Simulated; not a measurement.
**Rb on Nb(110): change of the work function**

How does one ordered layer of Rb (hollow site) change the work function of Nb(110), and what dipole does each adsorbate carry?

Program: an electronic-structure code. Level of theory: plane-wave DFT, PBE-D3(BJ), built-in PAW, in the first sound run; inputs show where later runs differ. Results are calculated unless marked as measured.

### Step 1. Set-up

The cell holds 4 atoms: 4 Nb. Its edges and angles: a = 2.858 Å, b = 2.858 Å, c = 25.000 Å, α = 90.0°, β = 90.0°, γ = 70.5°. Vacuum lies along c.

### Step 2. The clean slab

The bare slab comes first, as the zero from which every change is counted. The two lowest layers are held at bulk places and the upper ones relax. The dipole correction removes the false field that a one-sided slab makes across the periodic vacuum, so each face gets a flat vacuum level of its own.

File input.yaml:

```yaml
crystal:
  lattice:
    - [2.3334523779, -1.65, 0.0]
    - [2.3334523779, 1.65, 0.0]
    - [0.0, 0.0, 25.0003571337]
  atoms:
    - { symbol: Nb, position: [0.0, 0.0, 0.3599948573] }
    - { symbol: Nb, position: [0.5, 0.5, 0.4533316191] }
    - { symbol: Nb, position: [0.0, 0.0, 0.5466683809] }
    - { symbol: Nb, position: [0.5, 0.5, 0.6400051427] }
kpoints:
  mp_grid: { grid: [11, 11, 1] }
hamiltonian:
  xc: pbe
  dispersion: d3bj
scf:
  occupations: { method: fermi_dirac, width: 0.1 }
  convergence: { dr2_threshold: 1.0e-08 }
efield:
  axis: 3
  dipole_correction: true
  ramp_position: 0.97
  ramp_width: 0.06
relax:
  f_tol: 0.02
  max_steps: 60
  constraints: [{ sites: [0, 1] }]
output:
  write_potential: true
  write_density: true
  volumetric_format: npy
```

Run with:

```sh
$ dft run input.yaml --threads 4 --pin off --max-ram 6144MiB --backend cpu --events-out ev --progress --plain --runs-dir out
```

Numbers of over 12 decimals in the logs are rounded to 6 here.

Log:

```text
Engine: dft, aarch64-unknown-linux-gnu
Pseudopotentials: kind: paw
Pseudopotential: Nb, paw, valence charge 13, recommended cutoff 420 eV (normal), Nb.paw
Functional definition: PBE
  parameter kappa = 0.804
  parameter beta = 0.066725
  exchange = pbe_x(kappa = kappa, mu = beta*pi^2/3)
  correlation = pbe_c(beta = beta)
Crystal: 4 atoms, lattice volume = 192.513 Å³
Basis set: ecut = 420 eV, 3769 PW (Γ), exchange–correlation on 40×40×360 points (8 copies of the dense FFT grid, shifted against one another)
Bands: 32, of which v1, the nominal top of the filled ones, is band 26 counted from 1 (25 counted from 0)
Symmetry: 4 space group operations
k-points: 36 of 121
Non-local potential: Nb, projectors of the file, l = 0: 3, l = 1: 2, l = 2: 2, l = 3: 1
PAW form: soft (Blöchl's): semilocal exchange-correlation on the pseudo side does not see the compensation charge
PAW one-centre angular grid: Nb, 590 points (default); XC on 64 Gauss nodes
Initial density: superposition of atomic densities (neutral atoms: chi_scale 0, normalization atom), corrected by the library's trained network
Initial wavefunctions: pseudopotential atomic-orbital guess
Functional: x = pbe(κ = 0.804, μ = 0.219515), c = pbe(β = 0.066725)
SCF iter   1: F=—  HF=-18209.478762 eV  |F-HF|=—  |Δ(HF+E_count)|=         —  Δρ=9.53e-3  dr2=3.20e0  ethr=1.77e-3  p=0.000 e·Å  D=2.85e-14 V/Å  ΔV_dip=-0.00 eV  dr2_dipole=2.46e-7  V_vac-E_F(+/−)=4.88/4.88 eV  ⟨swp⟩=7.8  Hψ=5511  notcnv=0
efield: sawtooth ramp at fractional position 0.9700 (set: `efield.ramp_position`, or a place that a band, a saddle search or an elastic batch's reference lends), width 0.0600; the density the first Hamiltonian is built on has a dipole p = 0.000 e·Å; the dipole correction subtracts the counter field D = 2.85e-14 V/Å, which shifts the + side's vacuum level by -0.00 eV against the − side's; the planar-averaged density in the ramp window peaks in size at 3.8e-6 e/Å³
preconditioner: auto → LDOS  [metal: Δε(μ)=0.027 eV  Ē_g=3.353 eV  σ=0.100 eV  W_gap=0.07  n_scr=16 (ndim 8)  ℏωp=12.0 eV  f_vac=0.550  D(μ)=5.55/eV (n_scr^D=18)  β→1.0]
SCF iter   2: F=—  HF=-18209.379074 eV  |F-HF|=—  |Δ(HF+E_count)|=   9.97e-2  Δρ=2.37e-3  dr2=4.31e-2  ethr=1.77e-3  p=0.000 e·Å  D=4.34e-5 V/Å  ΔV_dip=-0.00 eV  dr2_dipole=4.30e-7  V_vac-E_F(+/−)=4.52/4.53 eV  ⟨swp⟩=1.9  Hψ=1509  notcnv=0
SCF iter   3: F=—  HF=-18209.379596 eV  |F-HF|=—  |Δ(HF+E_count)|=   5.22e-4  Δρ=7.17e-4  dr2=6.64e-3  ethr=8.29e-5  p=0.000 e·Å  D=6.08e-6 V/Å  ΔV_dip=-0.00 eV  dr2_dipole=3.43e-9  V_vac-E_F(+/−)=4.55/4.55 eV  ⟨swp⟩=2.5  Hψ=1665  notcnv=0
SCF iter   4: F=—  HF=-18209.379399 eV  |F-HF|=—  |Δ(HF+E_count)|=   1.97e-4  Δρ=1.83e-4  dr2=1.15e-4  ethr=1.28e-5  p=0.000 e·Å  D=4.83e-6 V/Å  ΔV_dip=-0.00 eV  dr2_dipole=6.43e-11  V_vac-E_F(+/−)=4.53/4.53 eV  ⟨swp⟩=2.1  Hψ=1514  notcnv=0
SCF iter   5: F=—  HF=-18209.379400 eV  |F-HF|=—  |Δ(HF+E_count)|=   7.82e-7  Δρ=4.39e-5  dr2=4.87e-6  ethr=2.20e-7  p=0.000 e·Å  D=1.77e-6 V/Å  ΔV_dip=-0.00 eV  dr2_dipole=1.40e-10  V_vac-E_F(+/−)=4.53/4.53 eV  ⟨swp⟩=2.9  Hψ=2026  notcnv=0
SCF iter   6: F=—  HF=-18209.379257 eV  |F-HF|=—  |Δ(HF+E_count)|=   1.43e-4  Δρ=1.62e-5  dr2=5.65e-7  ethr=9.36e-9  p=0.000 e·Å  D=9.65e-7 V/Å  ΔV_dip=-0.00 eV  dr2_dipole=1.03e-13  V_vac-E_F(+/−)=4.53/4.53 eV  ⟨swp⟩=2.6  Hψ=2134  notcnv=0
SCF iter   7: F=—  HF=-18209.379257 eV  |F-HF|=—  |Δ(HF+E_count)|=   3.90e-7  Δρ=5.69e-6  dr2=1.97e-7  ethr=1.09e-9  p=0.000 e·Å  D=3.14e-7 V/Å  ΔV_dip=-0.00 eV  dr2_dipole=5.66e-12  V_vac-E_F(+/−)=4.53/4.53 eV  ⟨swp⟩=2.5  Hψ=2112  notcnv=0
SCF iter   8: F=-18209.379257 eV  HF=-18209.379257 eV  |F-HF|=1.47e-8  |Δ(HF+E_count)|=   3.00e-8  Δρ=1.50e-6  dr2=6.77e-9  ethr=1.92e-11  p=0.000 e·Å  D=1.66e-7 V/Å  ΔV_dip=-0.00 eV  dr2_dipole=4.43e-13  V_vac-E_F(+/−)=4.53/4.53 eV  ⟨swp⟩=8.8  Hψ=9054  notcnv=0
SCF 1 converged in 8 iterations: F = -18209.379257 eV  dr2 = 6.77e-9
  greatest PAW one-centre occupation: 0.998 electrons in one spin orbital (limit 2), on the Nb atom at site 1 (counted from 0), in its partial waves of l = 0
relax step   1: F+E_penalty+E_count = -18209.37925710 eV  Δ(F+E_penalty+E_count) = +0.000e0 eV  max|allowed force component| = 5.242e-1 eV/Å  Δτ_max = 0.0000 Å  (8 SCF iters, accepted)
Initial density: handed on by an earlier stage of this run
Initial wavefunctions: those handed on with the density
iter 1 solved again at ethr=2.31e-3 eV; its pass at ethr=3.10e-3 eV (dr2=1.20e0 eV) is discarded
SCF iter   1: F=—  HF=-18209.476337 eV  |F-HF|=—  |Δ(HF+E_count)|=         —  Δρ=1.10e-2  dr2=1.08e0  ethr=2.31e-3  p=0.000 e·Å  D=2.81e-7 V/Å  ΔV_dip=-0.00 eV  dr2_dipole=2.45e-2  V_vac-E_F(+/−)=4.57/4.57 eV  ⟨swp⟩=1.0  Hψ=4366  notcnv=0
efield: sawtooth ramp at fractional position 0.9700 (set: `efield.ramp_position`, or a place that a band, a saddle search or an elastic batch's reference lends), width 0.0600; the density the first Hamiltonian is built on has a dipole p = 0.000 e·Å; the dipole correction subtracts the counter field D = 2.81e-7 V/Å, which shifts the + side's vacuum level by -0.00 eV against the − side's; the planar-averaged density in the ramp window peaks in size at 1.4e-6 e/Å³
preconditioner: auto → LDOS  [metal: Δε(μ)=0.011 eV  Ē_g=3.418 eV  σ=0.100 eV  W_gap=0.03  n_scr=16 (ndim 8)  ℏωp=12.0 eV  f_vac=0.558  D(μ)=4.92/eV (n_scr^D=16)  β→1.0]
SCF iter   2: F=—  HF=-18209.416035 eV  |F-HF|=—  |Δ(HF+E_count)|=   6.03e-2  Δρ=4.49e-3  dr2=1.55e-1  ethr=2.07e-3  p=0.010 e·Å  D=9.11e-3 V/Å  ΔV_dip=-0.23 eV  dr2_dipole=1.65e-6  V_vac-E_F(+/−)=4.30/4.53 eV  ⟨swp⟩=2.3  Hψ=1703  notcnv=0
SCF iter   3: F=—  HF=-18209.406551 eV  |F-HF|=—  |Δ(HF+E_count)|=   9.48e-3  Δρ=1.85e-3  dr2=2.97e-2  ethr=2.98e-4  p=0.004 e·Å  D=3.75e-3 V/Å  ΔV_dip=-0.09 eV  dr2_dipole=1.34e-3  V_vac-E_F(+/−)=4.45/4.54 eV  ⟨swp⟩=2.9  Hψ=2182  notcnv=0
SCF iter   4: F=—  HF=-18209.402809 eV  |F-HF|=—  |Δ(HF+E_count)|=   3.74e-3  Δρ=4.33e-4  dr2=1.13e-3  ethr=5.71e-5  p=0.005 e·Å  D=4.65e-3 V/Å  ΔV_dip=-0.12 eV  dr2_dipole=8.41e-6  V_vac-E_F(+/−)=4.42/4.54 eV  ⟨swp⟩=2.3  Hψ=1749  notcnv=0
SCF iter   5: F=—  HF=-18209.402861 eV  |F-HF|=—  |Δ(HF+E_count)|=   5.17e-5  Δρ=1.19e-4  dr2=4.44e-5  ethr=2.17e-6  p=0.005 e·Å  D=4.73e-3 V/Å  ΔV_dip=-0.12 eV  dr2_dipole=1.31e-7  V_vac-E_F(+/−)=4.42/4.54 eV  ⟨swp⟩=2.1  Hψ=1588  notcnv=0
SCF iter   6: F=—  HF=-18209.402890 eV  |F-HF|=—  |Δ(HF+E_count)|=   2.96e-5  Δρ=3.75e-5  dr2=7.28e-6  ethr=8.53e-8  p=0.005 e·Å  D=4.56e-3 V/Å  ΔV_dip=-0.11 eV  dr2_dipole=5.83e-7  V_vac-E_F(+/−)=4.42/4.54 eV  ⟨swp⟩=2.7  Hψ=2211  notcnv=0
[...]
preconditioner: auto → LDOS  [metal: Δε(μ)=0.015 eV  Ē_g=3.360 eV  σ=0.100 eV  W_gap=0.04  n_scr=16 (ndim 8)  ℏωp=12.0 eV  f_vac=0.556  D(μ)=5.09/eV (n_scr^D=16)  β→1.0]
SCF iter   2: F=—  HF=-18209.418060 eV  |F-HF|=—  |Δ(HF+E_count)|=   5.76e-3  Δρ=1.30e-3  dr2=9.85e-3  ethr=2.69e-4  p=0.002 e·Å  D=1.55e-3 V/Å  ΔV_dip=-0.04 eV  dr2_dipole=1.92e-3  V_vac-E_F(+/−)=4.50/4.54 eV  ⟨swp⟩=1.8  Hψ=1577  notcnv=0
SCF iter   3: F=—  HF=-18209.417926 eV  |F-HF|=—  |Δ(HF+E_count)|=   1.34e-4  Δρ=8.54e-4  dr2=5.39e-3  ethr=1.89e-5  p=0.003 e·Å  D=3.24e-3 V/Å  ΔV_dip=-0.08 eV  dr2_dipole=9.82e-5  V_vac-E_F(+/−)=4.45/4.54 eV  ⟨swp⟩=2.9  Hψ=2150  notcnv=0
SCF iter   4: F=—  HF=-18209.416951 eV  |F-HF|=—  |Δ(HF+E_count)|=   9.74e-4  Δρ=1.12e-4  dr2=1.90e-5  ethr=1.04e-5  p=0.003 e·Å  D=2.52e-3 V/Å  ΔV_dip=-0.06 eV  dr2_dipole=5.63e-8  V_vac-E_F(+/−)=4.47/4.54 eV  ⟨swp⟩=2.2  Hψ=1759  notcnv=0
SCF iter   5: F=—  HF=-18209.416965 eV  |F-HF|=—  |Δ(HF+E_count)|=   1.39e-5  Δρ=3.93e-5  dr2=4.07e-6  ethr=3.66e-8  p=0.003 e·Å  D=2.48e-3 V/Å  ΔV_dip=-0.06 eV  dr2_dipole=1.09e-9  V_vac-E_F(+/−)=4.48/4.54 eV  ⟨swp⟩=3.0  Hψ=2288  notcnv=0
SCF iter   6: F=—  HF=-18209.416820 eV  |F-HF|=—  |Δ(HF+E_count)|=   1.46e-4  Δρ=1.22e-5  dr2=8.22e-7  ethr=7.83e-9  p=0.003 e·Å  D=2.48e-3 V/Å  ΔV_dip=-0.06 eV  dr2_dipole=3.29e-7  V_vac-E_F(+/−)=4.48/4.54 eV  ⟨swp⟩=2.1  Hψ=1657  notcnv=0
SCF iter   7: F=—  HF=-18209.416820 eV  |F-HF|=—  |Δ(HF+E_count)|=   1.28e-7  Δρ=3.39e-6  dr2=2.42e-8  ethr=1.58e-9  p=0.003 e·Å  D=2.46e-3 V/Å  ΔV_dip=-0.06 eV  dr2_dipole=3.32e-11  V_vac-E_F(+/−)=4.48/4.54 eV  ⟨swp⟩=2.2  Hψ=1633  notcnv=0
SCF iter   8: F=-18209.416820 eV  HF=-18209.416820 eV  |F-HF|=6.94e-9  |Δ(HF+E_count)|=   2.61e-8  Δρ=1.16e-6  dr2=2.47e-9  ethr=1.92e-11  p=0.003 e·Å  D=2.47e-3 V/Å  ΔV_dip=-0.06 eV  dr2_dipole=2.35e-11  V_vac-E_F(+/−)=4.48/4.54 eV  ⟨swp⟩=10.0  Hψ=8370  notcnv=0
SCF 3 converged in 8 iterations: F = -18209.416820 eV  dr2 = 2.47e-9
relax step   3: F+E_penalty+E_count = -18209.41681972 eV  Δ(F+E_penalty+E_count) = -1.408e-2 eV  max|allowed force component| = 7.615e-2 eV/Å  Δτ_max = 0.0393 Å  (8 SCF iters, accepted)
[...]
relax step   4: F+E_penalty+E_count = -18209.41686214 eV  Δ(F+E_penalty+E_count) = -4.242e-5 eV  max|allowed force component| = 5.338e-2 eV/Å  Δτ_max = 0.0328 Å  (8 SCF iters, accepted)
SCF iter   1: F=—  HF=-18209.418586 eV  |F-HF|=—  |Δ(HF+E_count)|=         —  Δρ=1.40e-3  dr2=3.29e-2  ethr=6.30e-4  p=0.003 e·Å  D=2.51e-3 V/Å  ΔV_dip=-0.06 eV  dr2_dipole=4.82e-3  V_vac-E_F(+/−)=4.48/4.54 eV  ⟨swp⟩=2.1  Hψ=1890  notcnv=0
efield: sawtooth ramp at fractional position 0.9700 (set: `efield.ramp_position`, or a place that a band, a saddle search or an elastic batch's reference lends), width 0.0600; the density the first Hamiltonian is built on has a dipole p = 0.003 e·Å; the dipole correction subtracts the counter field D = 2.51e-3 V/Å, which shifts the + side's vacuum level by -0.06 eV against the − side's; the planar-averaged density in the ramp window peaks in size at 9.8e-7 e/Å³
preconditioner: auto → LDOS  [metal: Δε(μ)=0.024 eV  Ē_g=3.361 eV  σ=0.100 eV  W_gap=0.06  n_scr=16 (ndim 8)  ℏωp=12.0 eV  f_vac=0.556  D(μ)=5.09/eV (n_scr^D=16)  β→1.0]
SCF iter   2: F=—  HF=-18209.417641 eV  |F-HF|=—  |Δ(HF+E_count)|=   9.45e-4  Δρ=2.99e-4  dr2=6.99e-4  ethr=6.32e-5  p=0.003 e·Å  D=2.79e-3 V/Å  ΔV_dip=-0.07 eV  dr2_dipole=1.41e-4  V_vac-E_F(+/−)=4.46/4.53 eV  ⟨swp⟩=1.0  Hψ=1440  notcnv=0
SCF iter   3: F=—  HF=-18209.417625 eV  |F-HF|=—  |Δ(HF+E_count)|=   1.58e-5  Δρ=1.46e-4  dr2=9.81e-5  ethr=1.34e-6  p=0.003 e·Å  D=2.56e-3 V/Å  ΔV_dip=-0.06 eV  dr2_dipole=3.32e-6  V_vac-E_F(+/−)=4.47/4.54 eV  ⟨swp⟩=2.7  Hψ=2112  notcnv=0
SCF iter   4: F=—  HF=-18209.417616 eV  |F-HF|=—  |Δ(HF+E_count)|=   8.90e-6  Δρ=3.16e-5  dr2=6.40e-6  ethr=1.89e-7  p=0.003 e·Å  D=2.63e-3 V/Å  ΔV_dip=-0.07 eV  dr2_dipole=4.90e-9  V_vac-E_F(+/−)=4.47/4.54 eV  ⟨swp⟩=2.1  Hψ=1745  notcnv=0
SCF iter   5: F=—  HF=-18209.417465 eV  |F-HF|=—  |Δ(HF+E_count)|=   1.52e-4  Δρ=8.25e-6  dr2=4.27e-7  ethr=1.23e-8  p=0.003 e·Å  D=2.57e-3 V/Å  ΔV_dip=-0.06 eV  dr2_dipole=9.35e-8  V_vac-E_F(+/−)=4.47/4.54 eV  ⟨swp⟩=2.9  Hψ=2197  notcnv=0
SCF iter   6: F=—  HF=-18209.417465 eV  |F-HF|=—  |Δ(HF+E_count)|=   1.29e-7  Δρ=2.66e-6  dr2=2.96e-8  ethr=8.22e-10  p=0.003 e·Å  D=2.55e-3 V/Å  ΔV_dip=-0.06 eV  dr2_dipole=1.17e-8  V_vac-E_F(+/−)=4.47/4.54 eV  ⟨swp⟩=2.4  Hψ=1695  notcnv=0
SCF iter   7: F=-18209.417465 eV  HF=-18209.417465 eV  |F-HF|=1.59e-9  |Δ(HF+E_count)|=   2.64e-8  Δρ=1.10e-6  dr2=3.25e-9  ethr=1.92e-11  p=0.003 e·Å  D=2.54e-3 V/Å  ΔV_dip=-0.06 eV  dr2_dipole=2.23e-10  V_vac-E_F(+/−)=4.47/4.54 eV  ⟨swp⟩=10.1  Hψ=8192  notcnv=0
SCF 5 converged in 7 iterations: F = -18209.417465 eV  dr2 = 3.25e-9
relax step   5: F+E_penalty+E_count = -18209.41746508 eV  Δ(F+E_penalty+E_count) = -6.029e-4 eV  max|allowed force component| = 1.894e-3 eV/Å  Δτ_max = 0.0168 Å  (7 SCF iters, accepted)
NSCF: frozen V_eff on 36 k-points
the band table was solved once a step of the walk had ended and its energy, with any forces and stress, was formed, with the checks that follow a solve (5590 applications of the Hamiltonian). They found nothing against the state; the energy, forces and stress were not computed again (output.eigenvalues in the input reference)
SCF converged after 7 iterations
Free energy (F): -18209.417465 eV
Harris-Foulkes:  -18209.417465 eV  (|F-HF|=1.59e-9)
Internal energy: -18209.247378 eV  (E = F + TS)
E sigma→0 (E₀):  -18209.332421 eV
Entropy (-TS):   -0.170087 eV (-42.522 meV/atom)
Fermi energy:    3.999775 eV
Dipole field:    D = 0.002557 V/Å  (p = 0.002720 e·Å, saw-weighted, corrected)
Work function:   Φ+ = 4.4734 eV   Φ− = 4.5374 eV
Levels:          The Fermi level and band energies are counted from a zero that moves with the ramp; work functions are not
--- Per-component energies (eV) ---
  E_band       = -991.209627
  E_kinetic    = 1576.808428
  E_local      = -57159.730026  (includes V_loc(G=0)·N_el)
  E_nonlocal   = 481.822699
  E_hartree    = 27695.006025
  E_xc         = -699.971327
  E_vxc        = -848.827213  (∫ρ·V_xc dr)
  E_paw        = -12294.140418  (= ΣΔE_a)
  E_vpaw       = -431.305125  (= ΣTr[D̂ρ^β])
  E_aug_tail   = 0.000027  (compensation charges beyond the density's cutoff)
  E_efield     = 0.000003  (sawtooth field / dipole correction)
  E_vefield    = 0.005764  (∫n·V_field dr)
  E_ewald      = 22193.160143
  E_disp       = -2.202933  (pairwise vdW)
  E_smearing   = -0.170087  (= −TS)
  E_closure    = 0.000000  (closes the sum)
  Σ components = -18209.417465   (vs F -18209.417465, Δ=0.00e0)
--- Forces (eV/Å), atoms counted from 1 ---
  atom   1  Nb     0.00000000     0.00000000     0.54596427
  atom   2  Nb     0.00000000     0.00000000    -0.54247295
  atom   3  Nb     0.00000000     0.00000000    -0.00189443
  atom   4  Nb     0.00000000     0.00000000    -0.00158829
  max |Σ_I F_I| component: 8.60e-6 eV/Å
--- Band table (eV; the first three rows and the last of 36) ---
  k-point 0: bands = [... 22 lower, 3.4449, 3.5314, 3.6820, 4.1248, 4.2430, 4.5107, 4.6920, 5.7303, ... 2 higher]
  k-point 1: bands = [... 22 lower, 3.4054, 3.4486, 3.6164, 4.0338, 4.2993, 4.4098, 4.6594, 5.3231, ... 2 higher]
  k-point 2: bands = [... 22 lower, 3.1775, 3.3042, 3.5271, 3.6921, 3.8211, 4.4112, 4.9538, 5.0795, ... 2 higher]
  k-point 35: bands = [... 22 lower, 2.4833, 3.3076, 3.6321, 5.2087, 5.5278, 6.3521, 6.4022, 6.6432, ... 2 higher]
--- Relaxed structure (5 steps of the walk, 5 accepted, 0 SCFs on fresh bases) ---
  F+E_penalty+E_count = -18209.41746508 eV   max|allowed force component| = 1.894e-3 eV/Å
  atoms:
    - { symbol: Nb, position: [0.0, 0.0, 0.359995] }
    - { symbol: Nb, position: [0.5, 0.5, 0.4533316191] }
    - { symbol: Nb, position: [0.0, 0.0, 0.545732] }
    - { symbol: Nb, position: [0.5, 0.5, 0.634014] }
```

Wall time 39 s (4 threads of Arm Neoverse N1, shared host); peak memory 0.55 GiB; 2.5 min of CPU time.

The steps of the relaxation:

| step | energy less that of the first step (eV) | largest force component (eV/Å) |
| --- | --- | --- |
| 1 | 0.0000 | 0.5242 |
| 2 | -0.0235 | 0.4768 |
| 3 | -0.0376 | 0.0761 |
| 4 | -0.0376 | 0.0534 |
| 5 | -0.0382 | 0.0019 |

The run keeps the 4 symmetry operations that it works with, so distortions that break them were not tested.

The atoms that moved most (Å):

```csv
atom,dx,dy,dz,length
Nb4,0.000,0.000,-0.150,0.150
Nb3,0.000,0.000,-0.023,0.023
```

Final coordinates:

```xyz
4
Lattice="2.3335 -1.6500 0.0000 2.3335 1.6500 0.0000 0.0000 0.0000 25.0004" Properties=species:S:1:pos:R:3
Nb    0.0000    0.0000    9.0000
Nb    2.3335    0.0000   11.3335
Nb    0.0000    0.0000   13.6435
Nb    2.3335    0.0000   15.8506
```

This step gave:

```
energy at zero smearing        : -18209.3324 eV
work function, upper face      : 4.473 eV
work function, lower face      : 4.537 eV
dipole along the normal        : 0.002720 e·Å
step between the vacuum levels : -0.06393 eV
```

Running mean over 2.333 Å of the planar mean; the ramp of the sawtooth is left out. Table of electron's electrostatic potential energy less the Fermi level by z:

```
z (Å)  electron's electrostatic potential energy less the Fermi level (eV)
  3.5                                                                 4.54
  4.0                                                                 4.54
  4.5                                                                 4.53
  5.0                                                                 4.52
  5.5                                                                 4.48
  6.0                                                                 4.35
  6.5                                                                 3.96
  7.0                                                                 2.79
  7.5                                                               -0.512
  8.0                                                                -5.86
  8.5                                                                -9.85
  9.0                                                                -11.0
  9.5                                                                -11.0
 10.0                                                                -10.9
 10.5                                                                -10.9
 11.0                                                                -10.9
 11.5                                                                -11.0
 12.0                                                                -11.1
 12.5                                                                -11.2
 13.0                                                                -11.1
 13.5                                                                -11.0
 14.0                                                                -11.4
 14.5                                                                -12.1
 15.0                                                                -12.2
 15.5                                                                -11.6
 16.0                                                                -11.0
 16.5                                                                -9.01
 17.0                                                                -4.28
 17.5                                                                0.741
 18.0                                                                 3.23
 18.5                                                                 4.06
 19.0                                                                 4.34
 19.5                                                                 4.43
 20.0                                                                 4.46
 20.5                                                                 4.47
 21.0                                                                 4.47
 21.5                                                                 4.47
```

The relaxation took 5 steps and lowered the energy by 0.038 eV; the largest force on the free atoms ends at 0.0019 eV/Å.

The work function of the upper face is 4.47 eV.

(Continued in part 2 of 4.)

[Logs are printed without paths, hosts, clocks, repeated set-up lines and the standing remarks that a program may print on its own settings, such as how far it seeks lower states.]

[Hosts, paths, dates, database ids (printed as entryN), source tags and the programs' standing remarks are cut or masked in the printed files.]

[Maps of the electrostatic potential energy from the program leave out the sawtooth potential of an applied field or a dipole correction, so their vacuum need not be flat; planar profiles and work functions include it.]
